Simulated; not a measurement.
# Simulated STM of C2H4 on Mg(0001), bridge site

Wanted: filled- and empty-state images of C2H4 on Mg(0001), bridge site.

Program: an electronic-structure code. Level of theory: plane-wave DFT, PBE-D3(BJ), built-in PAW, in the first sound run; inputs show where later runs differ. Results are calculated unless marked as measured.

This is a report of a sequence of runs, with most program output left out.

### Step 1. The structure

The cell holds 33 atoms: 27 Mg, 2 C and 4 H. Cell: a = 9.630 Å, b = 9.630 Å, c = 25.113 Å, α = 90.0°, β = 90.0°, γ = 60.0°. Vacuum lies along c.

### Step 2. Relaxation

The structure is relaxed first, because levels and dipoles at a surface follow the positions of the outer atoms.

input.yaml reads:

```yaml
crystal:
  lattice:
    - [9.63, 0.0, 0.0]
    - [4.815, 8.3398246384, 0.0]
    - [0.0, 0.0, 25.11304]
  atoms:
    - { symbol: Mg, position: [0.0, 0.0, 0.338469576] }
    - { symbol: Mg, position: [0.0, 0.33333333, 0.338469576] }
    - { symbol: Mg, position: [0.0, 0.66666667, 0.338469576] }
    - { symbol: Mg, position: [0.33333333, 0.0, 0.338469576] }
    - { symbol: Mg, position: [0.33333333, 0.33333333, 0.338469576] }
    - { symbol: Mg, position: [0.33333333, 0.66666667, 0.338469576] }
    - { symbol: Mg, position: [0.66666667, 0.0, 0.338469576] }
    - { symbol: Mg, position: [0.66666667, 0.33333333, 0.338469576] }
[... 21 atom lines left out ...]
    - { symbol: H, position: [0.239864766, 0.1106536456, 0.661530424] }
    - { symbol: H, position: [0.3505184116, 0.8893463544, 0.661530424] }
    - { symbol: H, position: [0.9828149217, 0.1106536456, 0.661530424] }
    - { symbol: H, position: [0.0934685674, 0.8893463544, 0.661530424] }
kpoints:
  mp_grid: { grid: [4, 4, 1] }
hamiltonian:
  xc: pbe
  dispersion: d3bj
scf:
  occupations: { method: fermi_dirac, width: 0.1 }
  convergence: { dr2_threshold: 1.0e-08 }
efield:
  axis: 3
  dipole_correction: true
  ramp_position: 0.97
  ramp_width: 0.06
relax:
  f_tol: 0.015
  max_steps: 90
  constraints: [{ sites: [0, 1, 2, 3, 4, 5, 6, 7, 8] }]
output:
  write_potential: true
  write_density: true
  volumetric_format: npy
```

Command:

```sh
$ dft run input.yaml --threads 4 --pin off --max-ram 12288MiB --backend cpu --events-out ev --progress --plain --runs-dir out
```

The job ended after 5.9 min (4 threads of Arm Neoverse V2, shared host; peak memory 6.6 GiB; 23 min of CPU time).

Relaxation path:

| step | energy less that of the first step (eV) | largest force component (eV/Å) |
| --- | --- | --- |
| 1 | 0.0000 | 0.2011 |
| 2 | -0.0398 | 0.0677 |
| 3 | -0.0453 | 0.1795 |
| 4 | -0.0538 | 0.0690 |
| 5 | -0.0556 | 0.0528 |
| 6 | -0.0569 | 0.0158 |
| 7 | -0.0574 | 0.0112 |
| 8 | -0.0574 | 0.0035 |

The run keeps the 2 symmetry operations that it works with, so distortions that break them were not tested.

The atoms that moved most (Å):

| atom | dx | dy | dz | length |
| --- | --- | --- | --- | --- |
| H32 | -0.005 | 0.073 | 0.364 | 0.371 |
| H30 | 0.005 | 0.073 | 0.364 | 0.371 |
| C28 | 0.001 | 0.069 | 0.314 | 0.322 |
| C29 | -0.001 | 0.069 | 0.314 | 0.322 |
| H31 | 0.004 | 0.064 | 0.270 | 0.278 |
| H33 | -0.004 | 0.064 | 0.270 | 0.278 |
| Mg20 | 0.000 | 0.013 | -0.087 | 0.088 |
| Mg24 | 0.000 | -0.013 | -0.085 | 0.086 |

Numbers from this step:

- energy at zero smearing: -52507.9103 eV
- work function, upper face: 3.604 eV
- work function, lower face: 3.772 eV
- dipole along the normal: 0.07480 e·Å
- step between the vacuum levels: -0.1685 eV

The relaxation took 8 steps and lowered the energy by 0.057 eV; the largest force on the free atoms ends at 0.0035 eV/Å.

The work function of the upper face is 3.60 eV.

### Step 3. Images and spectra

This step: plane-wave DFT, PBE-D3(BJ), built-in PAW; Tersoff-Hamann images.

In the Tersoff-Hamann model the current follows the density of the states between the Fermi level and the bias, at the tip's place. That density is a faint tail, so the mesh is dense, empty bands are added and converged tightly, and narrow windows give the spectrum.

input.yaml reads:

```yaml
crystal:
  lattice:
    - [9.63, 0.0, 0.0]
    - [4.815, 8.3398246384, 0.0]
    - [0.0, 0.0, 25.11304]
  atoms:
    - { symbol: Mg, position: [1.7e-09, 0.0, 0.338469576] }
    - { symbol: Mg, position: [1.7e-09, 0.33333333, 0.338469576] }
    - { symbol: Mg, position: [-3.3e-09, 0.66666667, 0.338469576] }
    - { symbol: Mg, position: [0.3333333317, 0.0, 0.338469576] }
    - { symbol: Mg, position: [0.3333333317, 0.33333333, 0.338469576] }
    - { symbol: Mg, position: [0.3333333317, 0.66666667, 0.338469576] }
    - { symbol: Mg, position: [0.6666666667, 0.0, 0.338469576] }
    - { symbol: Mg, position: [0.6666666717, 0.33333333, 0.338469576] }
[... 21 atom lines left out ...]
    - { symbol: H, position: [0.2360554444, 0.1193716125, 0.6760058975] }
    - { symbol: H, position: [0.3470568565, 0.8970583019, 0.6722883474] }
    - { symbol: H, position: [0.9779062764, 0.1193716125, 0.6760058975] }
    - { symbol: H, position: [0.0892181749, 0.8970583019, 0.6722883474] }
kpoints:
  mp_grid: { grid: [6, 6, 1] }
hamiltonian:
  xc: pbe
  dispersion: d3bj
scf:
  occupations: { method: fermi_dirac, width: 0.05 }
  convergence: { dr2_threshold: 1.0e-09 }
  n_extra_bands: 58
efield:
  axis: 3
  dipole_correction: true
  ramp_position: 0.97
  ramp_width: 0.06
output:
  band_densities:
    - { e_range: [-0.05, 0] }
    - { e_range: [-0.4, 0] }
    - { e_range: [-1.2, 0] }
    - { e_range: [0, 0.05] }
    - { e_range: [0, 0.4] }
    - { e_range: [0, 1.2] }
    - { e_range: [-2.0, -1.8] }
    - { e_range: [-1.8, -1.6] }
    - { e_range: [-1.6, -1.4] }
    - { e_range: [-1.4, -1.2] }
    - { e_range: [-1.2, -1.0] }
    - { e_range: [-1.0, -0.8] }
    - { e_range: [-0.8, -0.6] }
    - { e_range: [-0.6, -0.4] }
    - { e_range: [-0.4, -0.2] }
    - { e_range: [-0.2, 0.0] }
    - { e_range: [0.0, 0.2] }
    - { e_range: [0.2, 0.4] }
    - { e_range: [0.4, 0.6] }
    - { e_range: [0.6, 0.8] }
    - { e_range: [0.8, 1.0] }
    - { e_range: [1.0, 1.2] }
    - { e_range: [1.2, 1.4] }
    - { e_range: [1.4, 1.6] }
    - { e_range: [1.6, 1.8] }
    - { e_range: [1.8, 2.0] }
  band_residual_tolerance: 0.0001
  dos: { projected: true, e_range: [-5, 4] }
  write_potential: true
  write_density: true
  volumetric_format: npy
basis:
  ecutwfc: "600 eV"
```

Wall time 5.5 min (4 threads); peak memory 9.5 GiB; 22 min of CPU time.

This step gave:

- energy at zero smearing: -52507.9699 eV
- work function, upper face: 3.627 eV
- work function, lower face: 3.797 eV
- dipole along the normal: 0.07556 e·Å
- decay constant at -0.05 V: 1.067 Å⁻¹
- decay constant at -0.4 V: 1.088 Å⁻¹
- decay constant at -1.2 V: 1.102 Å⁻¹
- decay constant at +0.05 V: 1.059 Å⁻¹
- decay constant at +0.4 V: 1.065 Å⁻¹
- decay constant at +1.2 V: 1.060 Å⁻¹
- step between the vacuum levels: -0.1702 eV

Tip height over the top atom over a1 and a2. Constant current at the density 2.430e-08 e/Å^3, sample bias +0.4 V.

Values in Å, 12 rows by 16 columns, each cell a mean:
```
5.41 5.54 5.61 5.63 5.59 5.50 5.34 5.11 4.83 4.53 4.36 4.34 4.44 4.70 4.99 5.24
5.18 5.35 5.46 5.52 5.52 5.46 5.35 5.16 4.92 4.64 4.42 4.34 4.34 4.48 4.71 4.97
4.85 5.05 5.20 5.30 5.34 5.32 5.24 5.10 4.90 4.67 4.46 4.36 4.32 4.36 4.46 4.65
4.53 4.69 4.85 4.99 5.06 5.07 5.03 4.93 4.79 4.61 4.46 4.37 4.34 4.34 4.36 4.42
4.39 4.44 4.52 4.63 4.71 4.76 4.75 4.70 4.62 4.52 4.43 4.38 4.37 4.37 4.37 4.37
4.43 4.41 4.41 4.43 4.47 4.51 4.52 4.51 4.48 4.43 4.40 4.40 4.42 4.44 4.45 4.45
4.61 4.56 4.49 4.42 4.39 4.39 4.39 4.39 4.39 4.38 4.39 4.43 4.50 4.58 4.62 4.63
4.90 4.85 4.76 4.62 4.49 4.40 4.35 4.34 4.34 4.35 4.39 4.48 4.62 4.76 4.86 4.91
5.21 5.20 5.13 4.99 4.80 4.60 4.43 4.34 4.32 4.33 4.39 4.53 4.73 4.94 5.08 5.18
5.42 5.44 5.41 5.31 5.15 4.94 4.68 4.46 4.34 4.31 4.37 4.52 4.76 5.03 5.22 5.35
5.52 5.58 5.58 5.53 5.42 5.25 4.99 4.70 4.46 4.33 4.34 4.46 4.71 5.02 5.25 5.42
5.52 5.61 5.65 5.63 5.56 5.44 5.23 4.96 4.66 4.42 4.33 4.38 4.57 4.89 5.16 5.38
```
Columns: a1 from 0 to 0.975; rows upwards: a2 from 0 to 0.975.

Tip height over the top atom over a1 and a2. Constant current at the density 6.180e-07 e/Å^3, sample bias -0.05 V.

Ten even steps from '0' (2.39 Å) to '9' (3.81 Å):
```
789999998764200000000000246
678999998765310000000000134
467889998765320000000000013
346778888765421000000000002
134567777765421000000000001
123456666655321000000000000
012334555554321100000000000
001123344443321100000000000
000112233332221100000000000
000011122222211100000000000
000001111111111100000000000
000000111111111000000000000
000000001111111000000011111
110000000011110000000011111
111100000000000000000111111
111110000000000000001111111
222111000000000000001112222
333221100000000000001112233
444332110000000000001122344
555543211000000000001123445
666665431100000000000123456
777776543100000000000123567
788887764210000000000023567
889998875421000000000013567
899999887531000000000012467
889999987653100000000001357
789999998754200000000001256
```
Columns: a1 from 0 to 0.975; rows upwards: a2 from 0 to 0.975.

Tip height over the top atom over a1 and a2. Constant current at the density 1.779e-06 e/Å^3, sample bias -0.4 V.

Values in Å, 12 rows by 16 columns, each cell a mean:
```
3.39 3.59 3.69 3.72 3.67 3.53 3.27 2.87 2.55 2.47 2.49 2.50 2.48 2.49 2.71 3.10
3.01 3.29 3.46 3.55 3.55 3.47 3.28 2.97 2.65 2.50 2.50 2.51 2.51 2.49 2.53 2.72
2.65 2.86 3.07 3.22 3.27 3.24 3.12 2.91 2.68 2.54 2.52 2.53 2.53 2.53 2.52 2.54
2.56 2.61 2.71 2.83 2.90 2.92 2.87 2.77 2.65 2.57 2.55 2.55 2.55 2.55 2.55 2.55
2.57 2.58 2.59 2.63 2.66 2.68 2.68 2.66 2.62 2.59 2.57 2.57 2.57 2.57 2.57 2.57
2.59 2.58 2.58 2.59 2.60 2.61 2.61 2.61 2.60 2.59 2.58 2.58 2.58 2.59 2.59 2.59
2.63 2.61 2.60 2.59 2.58 2.58 2.58 2.58 2.58 2.58 2.58 2.59 2.60 2.62 2.63 2.63
2.76 2.73 2.67 2.61 2.58 2.57 2.57 2.57 2.57 2.57 2.57 2.58 2.61 2.67 2.73 2.76
3.08 3.06 2.97 2.81 2.66 2.57 2.54 2.55 2.55 2.55 2.54 2.55 2.60 2.75 2.91 3.04
3.39 3.42 3.38 3.23 2.99 2.72 2.54 2.52 2.53 2.53 2.52 2.51 2.56 2.80 3.08 3.29
3.56 3.64 3.65 3.57 3.39 3.12 2.74 2.52 2.49 2.51 2.51 2.49 2.51 2.75 3.12 3.40
3.55 3.69 3.75 3.73 3.62 3.43 3.08 2.67 2.48 2.48 2.50 2.49 2.47 2.60 2.97 3.33
```
Columns: a1 from 0 to 0.975; rows upwards: a2 from 0 to 0.975.

Tip height over the top atom over a1 and a2. Constant current at the density 2.284e-08 e/Å^3, sample bias -0.4 V.

Ten even steps from '_' (4.53 Å) to '@' (5.58 Å):
```
##%%@@@@@@@@@@@@%%%%##**==--::..____________..--==++##
####%%@@@@@@@@@@@@%%##**++--::..____________..::--++**
**##%%%%@@@@@@@@%%%%##**++==--..______________..::==++
++**####%%%%%%%%%%%%##**++==--::..____________....--==
--++****####%%%%%%####**++==--::..______________..::--
::--==++****########****++==--::..________________..::
..::--==++++**********++====--::....________________..
....::--====++++++++++====----::....________________..
__....::::--============----::::....__________________
__......::::::------------::::......__________________
____........::::::::::::::::::......__________________
______............::::::::............______........__
......................................................
......................................................
::..............____..........____............::::::::
::::::::........____________________........::::::::::
------::::::......__________________......::::--------
======----::::....__________________......::----======
++++++++==----::....________________....::::--====++++
********++++==--::....________________..::----==++****
########****++==--::....______________..::--==++++**##
##%%%%%%####**++==--::..______________..::--==++**####
%%%%%%%%%%%%##**++==--::..______________..::==++**####
%%@@@@@@@@@@%%##**++==--::..____________..::--++**##%%
%%@@@@@@@@@@@@%%##**++==::..____________..::--==**##%%
%%@@@@@@@@@@@@@@%%##**++--::..____________..::==++**##
%%%%@@@@@@@@@@@@%%%%##++==--..____________..::--++**##
```
Columns: a1 from 0 to 0.975; rows upwards: a2 from 0 to 0.975.

Density over a1 and a2. Constant height 5 Å over the top atom, sample bias +1.2 V.

Ten even steps from '0' (0.21 × 1e-7 e/Å³) to '9' (3.17 × 1e-7 e/Å³):
```
899999999876432110000123457
678999998876532110000112346
567788887776532110000011234
455666666665432210000001123
334455555554432110000000112
223333444433322110000000011
112222222222221110000000001
011111111111111100000000000
000011111111111000000000000
000000000000000000000000000
000000000000000000000000000
000000000000000000000000000
000000000000000000000000000
000000000000000000000000000
000000000000000000000000000
000000000000000000000000000
000000000000000000000000000
111110000000000000000011111
111111110000000000000111111
222222211100000000001122222
333333322110000000001123333
555555443211000000011223445
666666654322100000011234556
778887776532110000011234567
889999887653211000001234578
899999998764321100001124568
899999999875432100001123467
```
Columns: a1 from 0 to 0.975; rows upwards: a2 from 0 to 0.975.

Local density of states 4 A over the top atom against energy, zero at the Fermi level; values in e/(Å³ eV):

| energy (eV) | mean over the cell | over C (atom 28) | over H (atom 30) |
| --- | --- | --- | --- |
| -1.90 | 1.1e-7 | 8.4e-7 | 4.4e-7 |
| -1.70 | 9.9e-8 | 7.4e-7 | 3.9e-7 |
| -1.50 | 5.1e-8 | 3.6e-7 | 2.0e-7 |
| -1.30 | 1.3e-7 | 9.7e-7 | 5.2e-7 |
| -1.10 | 5.1e-8 | 4.0e-7 | 2.1e-7 |
| -0.90 | 6.4e-8 | 4.6e-7 | 2.5e-7 |
| -0.70 | 2.8e-7 | 1.2e-6 | 7.4e-7 |
| -0.50 | 5.5e-7 | 2.6e-6 | 1.6e-6 |
| -0.30 | 5.0e-7 | 2.1e-6 | 1.3e-6 |
| -0.10 | 5.2e-7 | 2.4e-6 | 1.5e-6 |
| -0.03 | 1.5e-6 | 7.0e-6 | 4.3e-6 |
| 0.03 | 5.0e-7 | 2.8e-6 | 1.7e-6 |
| 0.10 | 4.3e-7 | 2.3e-6 | 1.4e-6 |
| 0.30 | 6.0e-7 | 2.9e-6 | 1.9e-6 |
| 0.50 | 3.3e-7 | 1.4e-6 | 1.1e-6 |
| 0.70 | 6.6e-7 | 2.8e-6 | 2.1e-6 |
| 0.90 | 1.4e-6 | 5.8e-6 | 4.4e-6 |
| 1.10 | 1.8e-7 | 5.0e-7 | 6.6e-7 |
| 1.30 | 2.9e-6 | 6.6e-6 | 8.0e-6 |
| 1.50 | 4.9e-6 | 8.4e-6 | 1.3e-5 |
| 1.70 | 4.0e-6 | 5.3e-6 | 8.8e-6 |
| 1.90 | 5.9e-5 | 7.7e-5 | 9.2e-5 |

States from 0 to 0.4 eV. Planar mean of the window's density against height over the top atom:

| height over the top atom (Å) | planar mean of the window's density (e/Å³) |
| --- | --- |
| 1.50 | 4.0e-5 |
| 1.75 | 2.4e-5 |
| 2.00 | 1.4e-5 |
| 2.25 | 8.3e-6 |
| 2.50 | 4.9e-6 |
| 2.75 | 2.9e-6 |
| 3.00 | 1.7e-6 |
| 3.25 | 1.0e-6 |
| 3.50 | 6.0e-7 |
| 3.75 | 3.5e-7 |
| 4.00 | 2.1e-7 |
| 4.25 | 1.2e-7 |
| 4.50 | 7.1e-8 |
| 4.75 | 4.2e-8 |
| 5.00 | 2.4e-8 |
| 5.25 | 1.4e-8 |
| 5.50 | 8.2e-9 |
| 5.75 | 4.7e-9 |
| 6.00 | 2.6e-9 |
| 6.25 | 1.4e-9 |
| 6.50 | 6.9e-10 |
| 6.75 | 3.2e-10 |

Projected DOS per atom over height of the atomic layer and energy from the Fermi level. Layers: Mg9 Mg9 Mg9 H4C2 from below.

Ten even steps from '_' (0.005 states/eV) to '@' (0.430 states/eV), each cell a mean:
```
......--
..__..::
......::
::....--
::::::++
::....==
--::--..
====--__
--..--__
::..::__
::--::__
++==++__
**##**__
**==**__
######__
%%++%%__
%%%%%%__
++==++__
**==**@@
++==++++
**++**__
++==++__
```
Columns: height of the atomic layer (Å) from 8.5 to 16.9 (not evenly spaced); rows upwards: energy from the Fermi level (eV) from -4.97 to 3.92.

Band density in the cb plane at fractional x = 0.222, with atoms of Mg and C and H within 0.2 Å of it.

Ten steps, logarithmic in the rise over the least value, from '0' (0.00 × 1e-3 Å⁻³) to '9' (3.31 × 1e-3 Å⁻³), each cell a mean:
```
78778888863478888888876347767653210000000000
78888899866668888889876324435543110000000000
78888899865768888889886420013332100000000000
88888899865668888889887532111211000000000000
88887888874368888888887643211110000000000000
88877788864367887778887654321100000000000000
88876788764367887678887654321100000000000000
88877788874368887778887654321100000000000000
88888889874468888888887654321100000000000000
88888899876668998888887654321100000000000000
88888899867768998888887654321100000000000000
88888899876668998888887654321100000000000000
88887889874368988778887654321100000000000000
88877788874368887778887654321100000000000000
88876788864367887677887654321100000000000000
88877788874368887778887654321100000000000000
88888889874368888888887654321100000000000000
88888899876668998888887654321000000000000000
88888899866768998888887654211000000000000000
88888899866668988888887643100000000000000000
88887888863478888888887532332211000000000000
88777788763467887778886434654432100000000000
77766788752467877678876447867643100000000000
77777788762467877788876359999753210000000000
```
Columns run along c (16.0 Å, from fractional 0.29 to 0.93 of the cell), rows up along b (9.6 Å). Atoms in or near the plane, at fractional coordinates: Mg at (0.44, 0.22), Mg at (0.44, 0.55), Mg at (0.44, 0.89), C at (0.67, 0.01), H at (0.68, 0.12).

Band density in the cb plane at fractional x = 0.222, with atoms of Mg and C and H within 0.2 Å of it.

Values in units of 1e-2 Å⁻³, 13 rows by 16 columns, each cell a mean:
```
1.0 0.9 0.7 0.7 0.6 0.7 0.9 0.7 0.1 0.2 0.2 0.0 0.0 0.0 0.0 0.0
0.9 1.0 0.7 0.6 0.6 0.7 1.0 0.8 0.2 0.0 0.0 0.0 0.0 0.0 0.0 0.0
0.9 0.8 0.7 0.8 0.8 0.7 0.9 0.9 0.3 0.0 0.0 0.0 0.0 0.0 0.0 0.0
0.9 0.6 0.7 1.0 1.1 0.7 0.7 1.0 0.4 0.1 0.0 0.0 0.0 0.0 0.0 0.0
0.9 0.8 0.8 0.8 0.9 0.8 0.8 1.0 0.4 0.1 0.0 0.0 0.0 0.0 0.0 0.0
0.9 0.9 0.9 0.7 0.7 0.9 0.9 1.0 0.4 0.1 0.0 0.0 0.0 0.0 0.0 0.0
1.0 0.9 0.9 0.7 0.7 0.9 0.9 1.0 0.4 0.1 0.0 0.0 0.0 0.0 0.0 0.0
0.9 0.7 0.8 1.1 1.1 0.8 0.6 1.0 0.4 0.1 0.0 0.0 0.0 0.0 0.0 0.0
0.9 0.7 0.8 1.0 1.0 0.8 0.7 1.0 0.4 0.1 0.0 0.0 0.0 0.0 0.0 0.0
0.9 0.9 0.8 0.6 0.7 0.8 0.9 1.0 0.4 0.1 0.0 0.0 0.0 0.0 0.0 0.0
0.9 0.9 0.8 0.6 0.6 0.7 0.9 0.9 0.3 0.0 0.0 0.0 0.0 0.0 0.0 0.0
0.9 0.7 0.7 1.0 0.9 0.7 0.8 0.8 0.2 0.1 0.1 0.0 0.0 0.0 0.0 0.0
0.9 0.7 0.7 1.0 1.0 0.6 0.7 0.7 0.2 0.7 0.6 0.1 0.0 0.0 0.0 0.0
```
Columns run along c (16.0 Å, from fractional 0.29 to 0.93 of the cell), rows up along b (9.6 Å). Atoms in or near the plane, at fractional coordinates: Mg at (0.44, 0.22), Mg at (0.44, 0.55), Mg at (0.44, 0.89), C at (0.67, 0.01), H at (0.68, 0.12).

(Continued in part 2 of 2.)

[Logs are printed without paths, hosts, clocks, repeated set-up lines and the standing remarks that a program may print on its own settings, such as how far it seeks lower states.]

[Hosts, paths, dates, database ids (printed as entryN), source tags and the programs' standing remarks are cut or masked in the printed files.]
